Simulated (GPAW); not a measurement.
**Near-edge structure at the O K edge of CrPO4 (Cmcm)**

What does one-electron theory with a core hole give for the O K edge of CrPO4 (Cmcm)?

Program: GPAW 26.7.0. Level of theory: X-ray absorption from dipole matrix elements to empty bands, plane-wave PAW LDA+U. Results are calculated unless marked as measured.

### Step 1. Starting point

The structure is orthorhombic, space group Cmcm (No. 63). Conventional cell: a = 5.165 Å, b = 7.781 Å, c = 6.143 Å, α = 90.00°, β = 90.00°, γ = 90.00°. Nearest to Cr lie 6 O at 1.93 to 2.03 Å. P has 4 O at 1.50 to 1.58 Å nearest. Nearest to O lie 1 P at 1.50 Å and 1 Cr at 1.93 Å. Nearest to O lie 1 P at 1.58 Å and 2 Cr at 2.03 Å. Farther neighbours and most contacts between anions are not listed.

Structure file:

```cif
data_structure
_symmetry_space_group_name_H-M 'Cmcm'
_symmetry_Int_Tables_number 63
_cell_length_a 5.1646
_cell_length_b 7.7811
_cell_length_c 6.1428
_cell_angle_alpha 90.000
_cell_angle_beta 90.000
_cell_angle_gamma 90.000
_cell_volume 246.86
loop_
_atom_site_label
_atom_site_type_symbol
_atom_site_symmetry_multiplicity
_atom_site_Wyckoff_symbol
_atom_site_fract_x
_atom_site_fract_y
_atom_site_fract_z
_atom_site_occupancy
Cr1 Cr 4 a 0.00000 0.00000 0.50000 1
P1 P 4 c 0.50000 0.15060 0.25000 1
O1 O 8 f 0.50000 0.25425 0.04370 1
O2 O 8 g 0.74573 0.03062 0.25000 1
```

### Step 2. Ground state of the crystal

A plain self-consistent run shows whether there is a gap and which moments survive; both decide the set-up of the core-hole run.

File scf.py:

```python
import numpy as np
from ase import Atoms
from ase.parallel import parprint, paropen
from gpaw import GPAW, PW, FermiDirac, Mixer, MixerDif, setup_paths
from gpaw.test import gen
setup_paths.insert(0, '.')
gen('O', name='nch1s', xcname='LDA', corehole=(1, 0, 0), write_xml=True)
from gpaw.mpi import world
world.barrier()

atoms = Atoms('Cr2P2O8',
    cell=[[2.58230557, -3.89056594, 0],
     [2.58230557, 3.89056594, 0],
     [0, 0, 6.14279562]],
    scaled_positions=[[0, 0, 0.5],
     [0, 0, 0],
     [0.34939783, 0.65060217, 0.25],
     [0.65060217, 0.34939783, 0.75],
     [0.24574674, 0.75425326, 0.04370331],
     [0.75425326, 0.24574674, 0.54370331],
     [0.75425326, 0.24574674, 0.95629669],
     [0.24574674, 0.75425326, 0.45629669],
     [0.71511662, 0.77634768, 0.25],
     [0.28488338, 0.22365232, 0.75],
     [0.77634768, 0.71511662, 0.75],
     [0.22365232, 0.28488338, 0.25]],
    magmoms=[3.0, -3.0, 0.0, 0.0, 0.0, 0.0, 0.0, 0.0, 0.0, 0.0, 0.0, 0.0],
    pbc=True)
atoms.calc = calc = GPAW(legacy_gpaw=True, mode=PW(500, force_complex_dtype=True), xc='LDA', setups={'Cr': ':d,3', 4: 'nch1s'},
    kpts={'size': (4, 4, 3), 'gamma': True}, occupations=FermiDirac(0.05),
    charge=0, mixer=MixerDif(0.05, 8, 50), maxiter=150,
    convergence={'density': 0.0001, 'eigenstates': 1e-6}, txt='scf.txt')
energy = atoms.get_potential_energy() + calc.get_reference_energy()
ef = calc.get_fermi_level()
out = dict(energy=energy, fermi=ef, forces=atoms.get_forces().tolist(), magmoms=atoms.get_magnetic_moments().tolist())
parprint(f'all-electron energy {energy:.4f} eV, Fermi level {ef:.4f} eV')
ev = np.array([[calc.get_eigenvalues(k, s) for k in range(len(calc.get_ibz_k_points()))] for s in range(calc.get_number_of_spins())])
out['homo'], out['lumo'], out['counts'] = ev[ev < ef].max(), ev[ev > ef].min(), sorted(set((ev < ef).sum((0, 2)).tolist()))
out['filled'] = (ev[:, 0] < ef).sum(1).tolist()
import json
with paropen('out.json', 'w') as f:
    json.dump(out, f)
```

The run is started by

```console
OMP_NUM_THREADS=1 mpirun -n 4 gpaw python scf.py
```

Numbers of over 12 decimals in the logs are rounded to 6 here.

Log:

```text
Input parameters:
  convergence: {density: 0.0001,
                eigenstates: 1e-06}
  kpts: {gamma: True,
         size: (4, 4, 3)}
  maxiter: 150
  mixer: {backend: pulay,
          beta: 0.05,
          method: difference,
          nmaxold: 8,
          weight: 50}
  mode: {ecut: 500.0,
         force_complex_dtype: True,
         name: pw}
  occupations: {fixmagmom: False,
                name: fermi-dirac,
                width: 0.05}
  setups: {4: nch1s,
           Cr: :d,3}

Initialize ...

[... PAW data sets ...]

Reference energy: -91821.842885  # eV

Spin-polarized calculation.
Initial magnetic moment: 0.000000

[... convergence settings ...]
Symmetries present (total): 2
  [... symmetry matrices ...]

48 k-points: 4 x 4 x 3 Monkhorst-Pack grid + [1/8,1/8,0.000000]
17 k-points in the irreducible part of the Brillouin zone
       k-points in crystal coordinates                weights
   0:     0.00000000    0.00000000    0.00000000          1/48
   1:     0.00000000    0.00000000    0.33333333          2/48
   2:     0.25000000   -0.25000000   -0.33333333          2/48
   3:     0.25000000   -0.25000000    0.00000000          2/48
   4:     0.25000000   -0.25000000    0.33333333          2/48
   5:     0.25000000    0.00000000   -0.33333333          4/48
   6:     0.25000000    0.00000000    0.00000000          4/48
   7:     0.25000000    0.00000000    0.33333333          4/48
   8:     0.25000000    0.25000000    0.00000000          2/48
   9:     0.25000000    0.25000000    0.33333333          4/48
          ...
  16:     0.50000000    0.50000000    0.33333333          2/48

Wave functions: Plane wave expansion
  Cutoff energy: 500.000 eV
  Number of coefficients (min, max): 3119, 3152
  Pulay-stress correction: 0.000000 eV/Ang^3 (de/decut=0.000000)
  Using FFTW library
  Wavefunction extrapolation:
    Improved wavefunction reuse through dual PAW basis

Occupation numbers: Fermi-Dirac:
  width: 0.0500  # eV

Eigensolver
   Davidson(niter=2)

Densities:
  Coarse grid: 25*25*32 grid
  Fine grid: 50*50*64 grid
  Total Charge: 0.000000

Density mixing:
  Method: difference
  Backend: pulay
  Linear mixing parameter: 0.05
  old densities: 8
  Width of damping distribution: 1.1
  Damping of long wavelength oscillations: 50

[... Hamiltonian set-up ...]
Number of atoms: 12
Number of atomic orbitals: 58
Number of bands in calculation: 46
Number of valence electrons: 70
Bands to converge: occupied

... initialized

Initializing position-dependent things.

Density initialized from atomic densities
Creating initial wave functions:
  46 bands from LCAO basis set

             O
           O  P O O
        Cr
             O P
            O   O O

        Cr

Atomic positions and initial magnetic moments

Positions:
   0 Cr     0.000000    0.000000    3.071398    ( 0.0000,  0.0000,  3.0000)
   1 Cr     0.000000    0.000000    0.000000    ( 0.0000,  0.0000, -3.0000)
   2 P      2.582306    1.171855    1.535699    ( 0.0000,  0.0000,  0.0000)
   3 P      2.582306   -1.171855    4.607097    ( 0.0000,  0.0000,  0.0000)
   4 O      2.582306    1.978378    0.268461    ( 0.0000,  0.0000,  0.0000)
   5 O      2.582306   -1.978378    3.339858    ( 0.0000,  0.0000,  0.0000)
   6 O      2.582306   -1.978378    5.874335    ( 0.0000,  0.0000,  0.0000)
   7 O      2.582306    1.978378    2.802937    ( 0.0000,  0.0000,  0.0000)
   8 O      3.851417    0.238223    1.535699    ( 0.0000,  0.0000,  0.0000)
   9 O      1.313195   -0.238223    4.607097    ( 0.0000,  0.0000,  0.0000)
  10 O      3.851417   -0.238223    4.607097    ( 0.0000,  0.0000,  0.0000)
  11 O      1.313195    0.238223    1.535699    ( 0.0000,  0.0000,  0.0000)

Unit cell:
           periodic     x           y           z      points  spacing
  1. axis:    yes    2.582306   -3.890566    0.000000    25     0.1721
[...]
iter:  13  -100.573990c  -3.62  -3.30    -0.0000
iter:  14  -100.573628c  -4.05  -2.89    +0.0000
iter:  15  -100.573339c  -4.29  -3.19    +0.0000
iter:  16  -100.573459c  -4.56  -3.84    +0.0000
iter:  17  -100.573488c  -4.80  -3.75    +0.0000
[...]
iter:  23  -100.573641c  -5.40  -4.05c   +0.0000
iter:  24  -100.573649c  -5.43  -4.03c   +0.0000
iter:  25  -100.573654c  -5.57  -3.92    +0.0000
iter:  26  -100.573657c  -5.81  -4.08c   +0.0000
iter:  27  -100.573660c  -5.93  -4.00c   +0.0000
iter:  28  -100.573668c  -5.68  -3.97    +0.0000
iter:  29  -100.573659c  -5.97  -3.98    +0.0000
iter:  30  -100.573663c  -6.34c -4.12c   +0.0000

Converged after 30 iterations.

Dipole moment: (-0.000000, 0.000000, 0.000000) |e|*Ang

Total magnetic moment: (0.000000, 0.000000, 0.000000)
Local magnetic moments:
   0 Cr ( 0.000000,  0.000000,  2.804055)
   1 Cr ( 0.000000,  0.000000, -2.804055)
   2 P  ( 0.000000,  0.000000,  0.000000)
   3 P  ( 0.000000,  0.000000, -0.000000)
   4 O  ( 0.000000,  0.000000, -0.008124)
   5 O  ( 0.000000,  0.000000,  0.008124)
   6 O  ( 0.000000,  0.000000, -0.008124)
   7 O  ( 0.000000,  0.000000,  0.008124)
   8 O  ( 0.000000,  0.000000,  0.000000)
   9 O  ( 0.000000,  0.000000,  0.000000)
  10 O  ( 0.000000,  0.000000,  0.000000)
  11 O  ( 0.000000,  0.000000,  0.000000)

Energy contributions relative to reference atoms: (reference = -91821.842885)

Kinetic:        +46.615791
Potential:      -47.077187
External:        +0.000000
XC:            -100.338978
Entropy (-ST):   -0.000000
Local:           +0.226711
SIC:             +0.000000
--------------------------
Free energy:   -100.573663
Extrapolated:  -100.573663

Spin contamination: 3.186092 electrons
Showing only first 2 kpts
                      Up                     Down
 Kpt  Band  Eigenvalues  Occupancy  Eigenvalues  Occupancy
  0    33      4.07915    1.00000      4.07915    1.00000
  0    34      4.15137    1.00000      4.15137    1.00000
  0    35      7.26684    0.00000      7.26684    0.00000
  0    36      7.54652    0.00000      7.54652    0.00000

  1    33      4.09077    1.00000      4.09077    1.00000
  1    34      4.19368    1.00000      4.19368    1.00000
  1    35      7.43971    0.00000      7.43971    0.00000
  1    36      7.45019    0.00000      7.45019    0.00000

Fermi level: 5.72020

Gap: 2.347 eV
Transition (v -> c):
  (s=1, k=15, n=34, [0.50, 0.50, 0.00]) -> (s=0, k=9, n=35, [0.25, 0.25, 0.33])
Direct/indirect transitions are different
Direct gap: 2.803 eV
Transition at: (s=1->0, k=15, n=34, [0.50, 0.50, 0.00])

Forces in eV/Ang:
  0 Cr    0.00000   -0.00000   -0.00000
  1 Cr    0.00000    0.00000   -0.00000
  2 P     0.00000   -0.12878   -0.00000
  3 P     0.00000    0.12878    0.00000
  4 O     0.00000    0.42245   -0.65504
  5 O     0.00000   -0.42245   -0.65504
  6 O     0.00000   -0.42245    0.65504
  7 O     0.00000    0.42245    0.65504
  8 O     0.53456   -0.31692    0.00000
  9 O    -0.53456    0.31692   -0.00000
 10 O     0.53456    0.31692   -0.00000
 11 O    -0.53456   -0.31692    0.00000
Scalar-relativistic atomic LDA calculation for O (Oxygen, Z=8)
Core hole in 1s state (1s occupation: 2.0)
300 radial gridpoints.
|------------------------------------------------|
|------------------------------------------------|
[... the atom generator's iteration count ...]

Energy contributions:
-------------------------
Kinetic:      +74.266897
XC:            -7.772280
Potential:   -141.018865
-------------------------
Total:        -74.524248

state      eigenvalue         ekin         rmax
-----------------------------------------------
1s^2.0 :   -18.772897    28.821965        0.130
2s^2.0 :    -0.872866     3.204810        0.874
2p^4.0 :    -0.337925     2.553337        0.813
-----------------------------------------------
(units: Bohr and Hartree)

Generating PAW setup
Kinetic energy of the core from tauc = 57.689706
Cutoffs:
rc(s)=1.300
rc(p)=1.130
rc(d)=1.170
rc(vbar)=1.300
rc(comp)=1.260
rc(nct)=1.300

Kinetic energy of the core states: 57.643930
Charge: 0.0
Core electrons: 2.0
Valence electrons: 6.0
Pseudo-core charge: 0.000776
Shape function alpha=6.299
Pseudo-electron charge 5.666261
state    eigenvalue         norm
--------------------------------
2s(2) :    -0.872866     1.079797
*s    :     0.127134
2p(4) :    -0.337925     0.876472
*p    :     0.662075
*d    :     0.000000
--------------------------------

Diagonalizing with gridspacing h=0.050

state   all-electron     PAW
-------------------------------
2s:      -0.872866    -0.873954
2p:      -0.337925    -0.341740
*d:                    0.050276
*f:                    0.077289
-------------------------------
all-electron energy -91922.4165 eV, Fermi level 5.7202 eV
```

Elapsed: 57 s, on 4 MPI ranks of Intel Xeon Platinum 8375C at 2.90GHz (Ice Lake), shared host; peak memory 0.31 GiB.

The mesh shows a gap of 2.35 eV, so the hole is first treated in a charged cell, without the excited electron.

Site moments (μB): 2.80, -2.80, 0.00, 0.00, -0.01, 0.01, -0.01, 0.01, 0.00, 0.00, 0.00, 0.00.

### Step 3. Cell without a hole, the energy reference

The photon energy needs a difference of total energies, so the cell and mesh of the coming hole run are first run without a hole.

scf.py: that of step 2 with these lines changed.

```diff
@@ -29,3 +29,3 @@
 atoms.calc = calc = GPAW(legacy_gpaw=True, mode=PW(500, force_complex_dtype=True), xc='LDA', setups={'Cr': ':d,3', 4: 'nch1s'},
-    kpts={'size': (4, 4, 3), 'gamma': True}, occupations=FermiDirac(0.05),
+    kpts={'size': (4, 4, 3), 'gamma': True}, occupations=FermiDirac(0.02),
     charge=0, mixer=MixerDif(0.05, 8, 50), maxiter=150,
```

Log:

```text
Input parameters:
  convergence: {density: 0.0001,
                eigenstates: 1e-06}
  kpts: {gamma: True,
         size: (4, 4, 3)}
  maxiter: 150
  mixer: {backend: pulay,
          beta: 0.05,
          method: difference,
          nmaxold: 8,
          weight: 50}
  mode: {ecut: 500.0,
         force_complex_dtype: True,
         name: pw}
  occupations: {fixmagmom: False,
                name: fermi-dirac,
[...]
--------------------------------
2s(2) :    -0.872866     1.079797
*s    :     0.127134
2p(4) :    -0.337925     0.876472
*p    :     0.662075
*d    :     0.000000
--------------------------------

Diagonalizing with gridspacing h=0.050

state   all-electron     PAW
-------------------------------
2s:      -0.872866    -0.873954
2p:      -0.337925    -0.341740
*d:                    0.050276
*f:                    0.077289
-------------------------------
all-electron energy -91922.4165 eV, Fermi level 5.1194 eV
[key lines of the parts left out:]
Converged after 30 iterations.
Dipole moment: (-0.000000, 0.000000, 0.000000) |e|*Ang
Free energy:   -100.573664
Fermi level: 5.11942
```

The job ended after 61 s (4 MPI ranks; peak memory 0.31 GiB).

Reference energy: -91922.417 eV with the cores included.

[end of part 1 of 3]

[Banner, clock and machine lines of the logs are left out without a mark of their own.]

[Logs are printed without paths, hosts, clocks, repeated set-up lines and the standing remarks that a program may print on its own settings, such as how far it seeks lower states.]

[Hosts, paths, dates, database ids (printed as entryN), source tags and the programs' standing remarks are cut or masked in the printed files.]

[Lists of maxima count a maximum above −3 eV only where it reaches 4 % of the highest in the window and stands out from its surroundings by 2 % of it (1.5 % where it reaches 55 %); shoulders and weaker maxima are passed over, and of the rest the first, up to two pre-edge ones and the few strongest are named.]
